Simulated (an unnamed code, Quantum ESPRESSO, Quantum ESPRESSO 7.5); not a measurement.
# STM maps of 2H-VSSe, 1 layer

Wanted: constant-height and constant-current maps of 2H-VSSe, 1 layer.

Program: Quantum ESPRESSO 7.5. Level of theory: plane-wave DFT, LDA, GBRV ultrasoft pseudopotentials (geometry and cross-check by the unnamed code with PAW datasets; geometry under PBE). Results are calculated unless marked as measured.

## Step 1: Set-up

The cell holds 3 atoms: 1 Se, 1 V and 1 S. Its edges and angles: a = 3.250 Å, b = 3.250 Å, c = 19.366 Å, α = 90.0°, β = 90.0°, γ = 120.0°. It derives from VSSe. Vacuum lies along c.

This sheet is a model structure: its symmetry is held, and its stability is not tested here.

## Step 2: Relaxation with the unnamed code

A relaxation in the unnamed code fixes the structure of this slab for the runs on it.

input.yaml reads:

```yaml
crystal:
  lattice:
    - [3.25, 0.0, 0.0]
    - [-1.625, 2.8145825623, 0.0]
    - [0.0, 0.0, 19.3660927899]
  atoms:
    - { symbol: Se, position: [0.3333333333, 0.6666666667, 0.4130931359] }
    - { symbol: V, position: [0.0, 0.0, 0.5058032095], spin: 1.0 }
    - { symbol: S, position: [0.3333333333, 0.6666666667, 0.5869068641] }
magnetization:
  spin_polarized: true
kpoints:
  mp_grid: { grid: [12, 12, 1] }
hamiltonian:
  xc: pbe
scf:
  occupations: { method: fermi_dirac, width: 0.05 }
  convergence: { dr2_threshold: 1.0e-08 }
relax:
  f_tol: 0.02
output:
  write_potential: true
  write_density: true
  volumetric_format: npy
```

Launch:

```sh
$ dft run input.yaml --threads 4 --pin off --max-ram 8192MiB --backend cpu --events-out ev --progress --plain --runs-dir out
```

Numbers of over 12 decimals in the logs are rounded to 6 here.

The program printed:

```text
Engine: dft, aarch64-unknown-linux-gnu
Pseudopotentials: kind: paw
Pseudopotential: Se, paw, valence charge 16, recommended cutoff 420 eV (normal), Se.paw
Pseudopotential: V, paw, valence charge 13, recommended cutoff 420 eV (normal), V.paw
Pseudopotential: S, paw, valence charge 6, recommended cutoff 420 eV (normal), S.paw
Functional definition: PBE
  parameter kappa = 0.804
  parameter beta = 0.066725
  exchange = pbe_x(kappa = kappa, mu = beta*pi^2/3)
  correlation = pbe_c(beta = beta)
Crystal: 3 atoms, lattice volume = 177.149 Å³
Basis set: ecut = 420 eV, 3533 PW (Γ), exchange–correlation on 48×48×270 points (8 copies of the dense FFT grid, shifted against one another)
Bands: 22, of which v1, the nominal top of the filled ones, is band 18 counted from 1 (17 counted from 0)
Symmetry: 6 space group operations
Space group: P3m1 (ITA 156), of the structure as read, at distance tolerance 5.6e-5 Å
Magnetic group: BNS 156.49 (UNI 1279), of the structure as read, at distance tolerance 5.6e-5 Å
k-points: 19 of 144 (time reversal used)
Non-local potential: Se, projectors of the file, l = 0: 2, l = 1: 2, l = 2: 3, l = 3: 1
Non-local potential: V, projectors of the file, l = 0: 3, l = 1: 2, l = 2: 3, l = 3: 1
Non-local potential: S, projectors of the file, l = 0: 2, l = 1: 2, l = 2: 2
PAW form: soft (Blöchl's): semilocal exchange-correlation on the pseudo side does not see the compensation charge
PAW one-centre angular grid: Se, 590 points (default); XC on 64 Gauss nodes
PAW one-centre angular grid: V, 590 points (default); XC on 64 Gauss nodes
PAW one-centre angular grid: S, 110 points (default); XC on 64 Gauss nodes
Initial density: superposition of atomic densities (neutral atoms: chi_scale 0, normalization atom)
Starting moments: Σ|m| = 1 μB on 1 of 3 sites
Initial wavefunctions: pseudopotential atomic-orbital guess
Functional: x = pbe(κ = 0.804, μ = 0.219515), c = pbe(β = 0.066725)
SCF iter   1: F=—  HF=-9286.458233 eV  |F-HF|=—  |Δ(HF+E_count)|=         —  Δρ=1.73e-2 (↑1.73e-2 ↓1.41e-2)  dr2=2.36e0  dr2_m=2.83e-2  M=0.847 μB ∫|m|=1.033 μB  β_m=0.30  ethr=3.10e-3  ⟨swp⟩=8.7  Hψ=4516  notcnv=0
Mixer restart at iter 1: flushing history
preconditioner: auto → LDOS  [metal: Δε(μ)=0.121 eV  Ē_g=7.210 eV  σ=0.050 eV  W_gap=0.42  n_scr=12 (ndim 8)  ℏωp=11.5 eV  f_vac=0.637  D(μ)=1.33/eV (n_scr^D=6)]
spin=Collinear: LDOS preconditioning applied to the charge; magnetization (m = ρ↑ − ρ↓) channel mixes plain (no charge-response kernel on spin).
SCF iter   2: F=—  HF=-9285.778349 eV  |F-HF|=—  |Δ(HF+E_count)|=   6.80e-1  Δρ=8.50e-3 (↑8.50e-3 ↓8.31e-3)  dr2=4.92e-1  dr2_m=1.15e-2  M=0.881 μB ∫|m|=1.080 μB  β_m=0.40  ethr=3.10e-3  ⟨swp⟩=2.1  Hψ=1505  notcnv=0
SCF iter   3: F=—  HF=-9285.650381 eV  |F-HF|=—  |Δ(HF+E_count)|=   1.28e-1  Δρ=3.82e-3 (↑2.75e-3 ↓3.82e-3)  dr2=3.98e-2  dr2_m=4.10e-3  M=0.921 μB ∫|m|=1.134 μB  β_m=0.56  ethr=1.41e-3  ⟨swp⟩=2.0  Hψ=1251  notcnv=0
SCF iter   4: F=—  HF=-9285.690319 eV  |F-HF|=—  |Δ(HF+E_count)|=         —  Δρ=2.60e-3 (↑1.40e-3 ↓2.60e-3)  dr2=1.11e-2  dr2_m=5.52e-3  M=0.979 μB ∫|m|=1.262 μB  β_m=0.56  ethr=1.14e-4  ⟨swp⟩=2.1  Hψ=1345  notcnv=0
SCF iter   5: F=—  HF=-9285.694648 eV  |F-HF|=—  |Δ(HF+E_count)|=         —  Δρ=1.43e-3 (↑1.43e-3 ↓1.39e-3)  dr2=1.97e-3  dr2_m=3.04e-3  M=0.988 μB ∫|m|=1.315 μB  β_m=0.56  ethr=3.18e-5  ⟨swp⟩=2.0  Hψ=1248  notcnv=0
SCF iter   6: F=—  HF=-9285.695167 eV  |F-HF|=—  |Δ(HF+E_count)|=   5.19e-4  Δρ=1.00e-3 (↑1.00e-3 ↓7.16e-4)  dr2=4.58e-3  dr2_m=1.04e-3  M=0.990 μB ∫|m|=1.333 μB  β_m=0.65  ethr=5.64e-6  ⟨swp⟩=2.0  Hψ=1142  notcnv=0
SCF iter   7: F=—  HF=-9285.696206 eV  |F-HF|=—  |Δ(HF+E_count)|=   1.04e-3  Δρ=8.03e-4 (↑4.00e-4 ↓8.03e-4)  dr2=1.05e-2  dr2_m=2.70e-4  M=0.991 μB ∫|m|=1.345 μB  β_m=0.52  ethr=5.64e-6  ⟨swp⟩=2.1  Hψ=1277  notcnv=0
SCF iter   8: F=—  HF=-9285.695266 eV  |F-HF|=—  |Δ(HF+E_count)|=   9.40e-4  Δρ=2.13e-4 (↑1.14e-4 ↓2.13e-4)  dr2=3.93e-4  dr2_m=3.42e-5  M=0.993 μB ∫|m|=1.359 μB  β_m=0.69  ethr=5.64e-6  ⟨swp⟩=2.0  Hψ=1120  notcnv=0
SCF iter   9: F=—  HF=-9285.695246 eV  |F-HF|=—  |Δ(HF+E_count)|=   1.99e-5  Δρ=4.54e-5 (↑2.38e-5 ↓4.54e-5)  dr2=1.71e-5  dr2_m=1.27e-6  M=0.993 μB ∫|m|=1.365 μB  β_m=0.70  ethr=1.12e-6  ⟨swp⟩=2.0  Hψ=1040  notcnv=0
SCF iter  10: F=—  HF=-9285.695246 eV  |F-HF|=—  |Δ(HF+E_count)|=   5.39e-7  Δρ=1.32e-5 (↑8.37e-6 ↓1.32e-5)  dr2=1.55e-6  dr2_m=1.23e-7  M=0.993 μB ∫|m|=1.366 μB  β_m=0.69  ethr=4.89e-8  ⟨swp⟩=2.0  Hψ=1155  notcnv=0
SCF iter  11: F=—  HF=-9285.695246 eV  |F-HF|=—  |Δ(HF+E_count)|=   2.61e-7  Δρ=3.92e-6 (↑3.92e-6 ↓3.16e-6)  dr2=3.32e-8  dr2_m=1.76e-8  M=0.993 μB ∫|m|=1.367 μB  β_m=0.70  ethr=4.43e-9  ⟨swp⟩=2.0  Hψ=1102  notcnv=0
SCF iter  12: F=—  HF=-9285.695246 eV  |F-HF|=—  |Δ(HF+E_count)|=  1.22e-10  Δρ=1.02e-6 (↑1.02e-6 ↓6.13e-7)  dr2=2.65e-9  dr2_m=8.82e-10  M=0.993 μB ∫|m|=1.367 μB  β_m=0.84  ethr=9.48e-11  ⟨swp⟩=3.3  Hψ=1583  notcnv=0
SCF iter  13: F=-9285.695246 eV  HF=-9285.695246 eV  |F-HF|=1.01e-9  |Δ(HF+E_count)|=   1.03e-8  Δρ=5.30e-7 (↑5.30e-7 ↓3.02e-7)  dr2=1.64e-9  dr2_m=5.52e-11  M=0.993 μB ∫|m|=1.367 μB  ethr=7.56e-12  ⟨swp⟩=6.1  Hψ=4954  notcnv=0
SCF 1 converged in 13 iterations: F = -9285.695246 eV  dr2 = 1.64e-9
  greatest PAW one-centre occupation: 1.000 electrons in one spin orbital (limit 2), on the Se atom at site 0 (counted from 0), in its partial waves of l = 2
relax step   1: F+E_penalty+E_count = -9285.69524649 eV  Δ(F+E_penalty+E_count) = +0.000e0 eV  max|allowed force component| = 1.823e0 eV/Å  Δτ_max = 0.0000 Å  (13 SCF iters, accepted)
Initial density: handed on by an earlier stage of this run
Starting moments: Σ|m| = 1 μB on 1 of 3 sites; this step starts from the density that it was given
Initial wavefunctions: those handed on with the density
iter 1 solved again at ethr=1.58e-4 eV; its pass at ethr=3.10e-3 eV (dr2=5.53e-2 eV) is discarded
SCF iter   1: F=—  HF=-9285.832127 eV  |F-HF|=—  |Δ(HF+E_count)|=         —  Δρ=4.67e-3 (↑4.41e-3 ↓4.67e-3)  dr2=5.60e-2  dr2_m=2.05e-2  M=0.892 μB ∫|m|=1.130 μB  β_m=0.30  ethr=1.58e-4  ⟨swp⟩=1.7  Hψ=4396  notcnv=0
preconditioner: auto → LDOS  [metal: Δε(μ)=0.025 eV  Ē_g=7.301 eV  σ=0.050 eV  W_gap=0.12  n_scr=12 (ndim 8)  ℏωp=11.5 eV  f_vac=0.667  D(μ)=1.03/eV (n_scr^D=6)]
spin=Collinear: LDOS preconditioning applied to the charge; magnetization (m = ρ↑ − ρ↓) channel mixes plain (no charge-response kernel on spin).
SCF iter   2: F=—  HF=-9285.862613 eV  |F-HF|=—  |Δ(HF+E_count)|=   3.05e-2  Δρ=3.38e-3 (↑3.38e-3 ↓3.05e-3)  dr2=1.62e-2  dr2_m=1.11e-2  M=0.895 μB ∫|m|=1.124 μB  β_m=0.53  ethr=1.58e-4  ⟨swp⟩=2.0  Hψ=1090  notcnv=0
[...]
spin=Collinear: LDOS preconditioning applied to the charge; magnetization (m = ρ↑ − ρ↓) channel mixes plain (no charge-response kernel on spin).
SCF iter   2: F=—  HF=-9285.946876 eV  |F-HF|=—  |Δ(HF+E_count)|=   2.39e-4  Δρ=9.55e-4 (↑9.55e-4 ↓9.49e-4)  dr2=1.14e-3  dr2_m=1.01e-3  M=0.937 μB ∫|m|=1.162 μB  β_m=0.48  ethr=1.45e-5  ⟨swp⟩=1.1  Hψ=1153  notcnv=0
SCF iter   3: F=—  HF=-9285.948147 eV  |F-HF|=—  |Δ(HF+E_count)|=   1.27e-3  Δρ=5.95e-4 (↑5.95e-4 ↓4.74e-4)  dr2=4.58e-4  dr2_m=3.63e-4  M=0.940 μB ∫|m|=1.169 μB  β_m=0.63  ethr=3.25e-6  ⟨swp⟩=2.0  Hψ=1130  notcnv=0
SCF iter   4: F=—  HF=-9285.948477 eV  |F-HF|=—  |Δ(HF+E_count)|=         —  Δρ=1.43e-4 (↑1.34e-4 ↓1.43e-4)  dr2=5.20e-5  dr2_m=2.59e-5  M=0.942 μB ∫|m|=1.177 μB  β_m=0.63  ethr=1.31e-6  ⟨swp⟩=2.6  Hψ=1429  notcnv=0
SCF iter   5: F=—  HF=-9285.948482 eV  |F-HF|=—  |Δ(HF+E_count)|=   5.42e-6  Δρ=4.98e-5 (↑4.98e-5 ↓4.21e-5)  dr2=1.88e-5  dr2_m=2.09e-6  M=0.943 μB ∫|m|=1.179 μB  β_m=0.67  ethr=1.49e-7  ⟨swp⟩=3.1  Hψ=1676  notcnv=0
SCF iter   6: F=—  HF=-9285.948486 eV  |F-HF|=—  |Δ(HF+E_count)|=   4.07e-6  Δρ=3.31e-5 (↑3.31e-5 ↓2.64e-5)  dr2=2.41e-6  dr2_m=1.21e-6  M=0.943 μB ∫|m|=1.180 μB  β_m=0.70  ethr=5.38e-8  ⟨swp⟩=2.0  Hψ=1076  notcnv=0
SCF iter   7: F=—  HF=-9285.948487 eV  |F-HF|=—  |Δ(HF+E_count)|=   8.71e-7  Δρ=7.78e-6 (↑4.13e-6 ↓7.78e-6)  dr2=8.82e-8  dr2_m=4.72e-8  M=0.944 μB ∫|m|=1.180 μB  β_m=0.71  ethr=6.89e-9  ⟨swp⟩=2.1  Hψ=1192  notcnv=0
SCF iter   8: F=—  HF=-9285.948487 eV  |F-HF|=—  |Δ(HF+E_count)|=   3.14e-8  Δρ=3.32e-6 (↑3.32e-6 ↓2.20e-6)  dr2=1.08e-8  dr2_m=9.66e-9  M=0.944 μB ∫|m|=1.181 μB  β_m=0.85  ethr=2.52e-10  ⟨swp⟩=2.4  Hψ=1523  notcnv=0
SCF iter   9: F=—  HF=-9285.948487 eV  |F-HF|=—  |Δ(HF+E_count)|=   6.94e-8  Δρ=6.68e-7 (↑5.28e-7 ↓6.68e-7)  dr2=3.47e-9  dr2_m=1.44e-10  M=0.944 μB ∫|m|=1.181 μB  β_m=0.80  ethr=3.09e-11  ⟨swp⟩=2.8  Hψ=1604  notcnv=0
SCF iter  10: F=-9285.948487 eV  HF=-9285.948487 eV  |F-HF|=2.30e-9  |Δ(HF+E_count)|=   2.33e-9  Δρ=5.34e-7 (↑5.34e-7 ↓3.46e-7)  dr2=3.19e-9  dr2_m=4.15e-11  M=0.944 μB ∫|m|=1.181 μB  ethr=9.93e-12  ⟨swp⟩=6.0  Hψ=5035  notcnv=0
SCF 3 converged in 10 iterations: F = -9285.948487 eV  dr2 = 3.19e-9
relax step   3: F+E_penalty+E_count = -9285.94848741 eV  Δ(F+E_penalty+E_count) = -4.349e-2 eV  max|allowed force component| = 2.656e-1 eV/Å  Δτ_max = 0.0511 Å  (10 SCF iters, accepted)
[...]
relax step   4: F+E_penalty+E_count = -9285.95031831 eV  Δ(F+E_penalty+E_count) = -1.831e-3 eV  max|allowed force component| = 7.025e-2 eV/Å  Δτ_max = 0.0074 Å  (8 SCF iters, accepted)
SCF iter   1: F=—  HF=-9285.950526 eV  |F-HF|=—  |Δ(HF+E_count)|=         —  Δρ=1.91e-4 (↑1.91e-4 ↓1.54e-4)  dr2=4.13e-5  dr2_m=3.97e-5  M=0.933 μB ∫|m|=1.170 μB  β_m=0.65  ethr=1.07e-6  ⟨swp⟩=2.6  Hψ=1947  notcnv=0
preconditioner: auto → LDOS  [metal: Δε(μ)=0.107 eV  Ē_g=7.121 eV  σ=0.050 eV  W_gap=0.41  n_scr=10 (ndim 8)  ℏωp=11.5 eV  f_vac=0.661  D(μ)=0.86/eV (n_scr^D=4)]
spin=Collinear: LDOS preconditioning applied to the charge; magnetization (m = ρ↑ − ρ↓) channel mixes plain (no charge-response kernel on spin).
SCF iter   2: F=—  HF=-9285.950505 eV  |F-HF|=—  |Δ(HF+E_count)|=   2.04e-5  Δρ=7.87e-5 (↑6.51e-5 ↓7.87e-5)  dr2=1.35e-5  dr2_m=7.13e-6  M=0.932 μB ∫|m|=1.169 μB  β_m=0.56  ethr=1.18e-7  ⟨swp⟩=2.3  Hψ=1660  notcnv=0
SCF iter   3: F=—  HF=-9285.950516 eV  |F-HF|=—  |Δ(HF+E_count)|=   1.04e-5  Δρ=5.64e-5 (↑5.64e-5 ↓4.58e-5)  dr2=2.85e-6  dr2_m=3.87e-6  M=0.932 μB ∫|m|=1.168 μB  β_m=0.71  ethr=3.85e-8  ⟨swp⟩=2.0  Hψ=1112  notcnv=0
SCF iter   4: F=—  HF=-9285.950519 eV  |F-HF|=—  |Δ(HF+E_count)|=   3.16e-6  Δρ=1.83e-5 (↑1.83e-5 ↓1.28e-5)  dr2=2.77e-6  dr2_m=2.31e-7  M=0.931 μB ∫|m|=1.167 μB  β_m=0.65  ethr=8.15e-9  ⟨swp⟩=2.3  Hψ=1535  notcnv=0
SCF iter   5: F=—  HF=-9285.950519 eV  |F-HF|=—  |Δ(HF+E_count)|=   7.21e-8  Δρ=6.47e-6 (↑4.44e-6 ↓6.47e-6)  dr2=1.49e-7  dr2_m=2.28e-8  M=0.931 μB ∫|m|=1.167 μB  β_m=0.71  ethr=7.90e-9  ⟨swp⟩=2.0  Hψ=1085  notcnv=0
SCF iter   6: F=—  HF=-9285.950519 eV  |F-HF|=—  |Δ(HF+E_count)|=   1.53e-7  Δρ=2.88e-6 (↑2.88e-6 ↓1.90e-6)  dr2=1.56e-8  dr2_m=6.84e-9  M=0.931 μB ∫|m|=1.167 μB  β_m=0.74  ethr=4.26e-10  ⟨swp⟩=2.2  Hψ=1256  notcnv=0
SCF iter   7: F=—  HF=-9285.950519 eV  |F-HF|=—  |Δ(HF+E_count)|=   4.94e-9  Δρ=5.33e-7 (↑4.67e-7 ↓5.33e-7)  dr2=2.86e-9  dr2_m=1.55e-10  M=0.931 μB ∫|m|=1.167 μB  β_m=0.72  ethr=4.47e-11  ⟨swp⟩=2.1  Hψ=1456  notcnv=0
SCF iter   8: F=-9285.950519 eV  HF=-9285.950519 eV  |F-HF|=1.62e-10  |Δ(HF+E_count)|=   8.57e-9  Δρ=7.32e-7 (↑7.32e-7 ↓5.27e-7)  dr2=5.29e-9  dr2_m=4.82e-11  M=0.931 μB ∫|m|=1.167 μB  ethr=8.17e-12  ⟨swp⟩=5.8  Hψ=4899  notcnv=0
SCF 5 converged in 8 iterations: F = -9285.950519 eV  dr2 = 5.29e-9
relax step   5: F+E_penalty+E_count = -9285.95051926 eV  Δ(F+E_penalty+E_count) = -2.010e-4 eV  max|allowed force component| = 4.590e-3 eV/Å  Δτ_max = 0.0034 Å  (8 SCF iters, accepted)
NSCF: frozen V_eff on 19 k-points
the band table was solved once a step of the walk had ended and its energy, with any forces and stress, was formed, with the checks that follow a solve (4635 applications of the Hamiltonian). They found nothing against the state; the energy, forces and stress were not computed again (output.eigenvalues in the input reference)
WARN: The output density's exchange-correlation potential varies sharply where the density is thin. Do not read a vacuum level from v_tot or v_xc, or from such a field of the output density. On a cell that repeats whose density bears no net charge and no dipole along the vacuum's axis use v_es (v_loc + v_h of the components); under efield.dipole_correction with no amplitude use v_es + v_field, which holds any externa [...]
SCF converged after 8 iterations
Magnetization: 0.9312 μB (17.9656 up, 17.0344 down)
Absolute magnetization: 1.1625 μB (∫|ρ↑−ρ↓|, with the PAW one-centre terms)
Spin contamination: 0.0228 ħ² per cell (⟨S²⟩ above its minimum at these occupations)
Per-site moments (μB) at R_I (Å): [(-0.056131, 1.034225), (0.781000, 0.971126), (-0.00632479, 0.971126)]
Free energy (F): -9285.950519 eV
Harris-Foulkes:  -9285.950519 eV  (|F-HF|=1.62e-10)
Internal energy: -9285.943207 eV  (E = F + TS)
E sigma→0 (E₀):  -9285.946863 eV
Entropy (-TS):   -0.007313 eV (-2.438 meV/atom)
Fermi energy:    -0.738672 eV
--- Per-component energies (eV) ---
  E_band       = -942.397945
  E_kinetic    = 561.609863
  E_local      = -27089.135024  (includes V_loc(G=0)·N_el)
  E_nonlocal   = -613.126331
  E_hartree    = 13266.445889
  E_xc         = -331.994267
  E_vxc        = -351.247902  (∫ρ·V_xc dr)
  E_paw        = -3624.111652  (= ΣΔE_a)
  E_vpaw       = 16.607263  (= ΣTr[D̂ρ^β])
  E_aug_tail   = -0.000355  (compensation charges beyond the density's cutoff)
  E_ewald      = 8544.368671
  E_smearing   = -0.007313  (= −TS)
  E_closure    = 0.000000  (closes the sum)
  Σ components = -9285.950519   (vs F -9285.950519, Δ=0.00e0)
--- Forces (eV/Å), atoms counted from 1 ---
  atom   1  Se     0.00000000    -0.00000000     0.00458740
  atom   2  V     -0.00000000     0.00000000    -0.00397598
  atom   3  S      0.00000000    -0.00000000    -0.00061836
  max |Σ_I F_I| component: 6.94e-6 eV/Å
--- Band table (eV; the first three rows and the last of 38) ---
  k-point 0 ↑: bands = [... 14 lower, -2.4544, -1.6259, -1.6259, -0.6919, 1.7283, 1.7283, 2.0066, 2.0066]
  k-point 1 ↑: bands = [... 14 lower, -2.5130, -1.7259, -1.6689, -0.7327, 1.5133, 1.5892, 1.7140, 1.9519]
  k-point 2 ↑: bands = [... 14 lower, -2.8263, -1.9269, -1.8329, -0.9130, 0.9043, 1.3001, 1.4020, 2.0789]
  k-point 18 ↓: bands = [... 14 lower, -3.9826, -3.8232, -2.1330, -0.0649, 0.9973, 1.7613, 1.9733, 2.8826]
--- Relaxed structure (5 steps of the walk, 5 accepted, 0 SCFs on fresh bases) ---
  F+E_penalty+E_count = -9285.95051926 eV   max|allowed force component| = 4.590e-3 eV/Å
  atoms:
    - { symbol: Se, position: [0.333333, 0.666667, 0.420216] }
    - { symbol: V, position: [0, -3.693599102474846e-17, 0.506084] }
    - { symbol: S, position: [0.333333, 0.666667, 0.579503] }
```

Run time: 16 s. Hardware: 4 threads of Arm Neoverse V2, shared host; peak memory 0.54 GiB; 62 s of CPU time.

Step by step:

```tsv
step	energy less that of the first step (eV)	largest force component (eV/Å)
1	0.0000	1.8229
2	-0.2097	1.0918
3	-0.2532	0.2656
4	-0.2551	0.0702
5	-0.2553	0.0046
```

Forces are held to the 6 operations that the run works with; a distortion that breaks them can't arise in this run.

The atoms that moved most (Å):

```tsv
atom	dx	dy	dz	length
S3	0.000	0.000	-0.143	0.143
Se1	0.000	0.000	0.138	0.138
V2	0.000	0.000	0.005	0.005
```

The relaxed structure:

```
Se V S
1.0
     3.25000    0.00000    0.00000
    -1.62500    2.81458    0.00000
     0.00000    0.00000   19.36609
Se V S
1 1 1
Direct
  0.33333 0.66667 0.42022
  0.00000 0.00000 0.50608
  0.33333 0.66667 0.57950
```

The relaxation lowers the energy by 85 meV an atom.

This step gave:

* free energy: -9285.9505 eV
* energy at zero smearing: -9285.9469 eV
* smearing term TS: 0.007313 eV
* Fermi energy: -0.7387 eV
* magnetization: 0.9312 μB
* absolute magnetization: 1.163 μB
* site moments: -0.05613, 0.7810, -0.006325 μB
* symmetry operations: 6

(Continued in part 2 of 5.)

[Logs are printed without paths, hosts, clocks, repeated set-up lines and the standing remarks that a program may print on its own settings, such as how far it seeks lower states.]

[Hosts, paths, dates, database ids (printed as entryN), source tags and the programs' standing remarks are cut or masked in the printed files.]

[Maps of the electrostatic potential energy from the unnamed code leave out the sawtooth potential of an applied field or a dipole correction, so their vacuum need not be flat; planar profiles and work functions include it.]
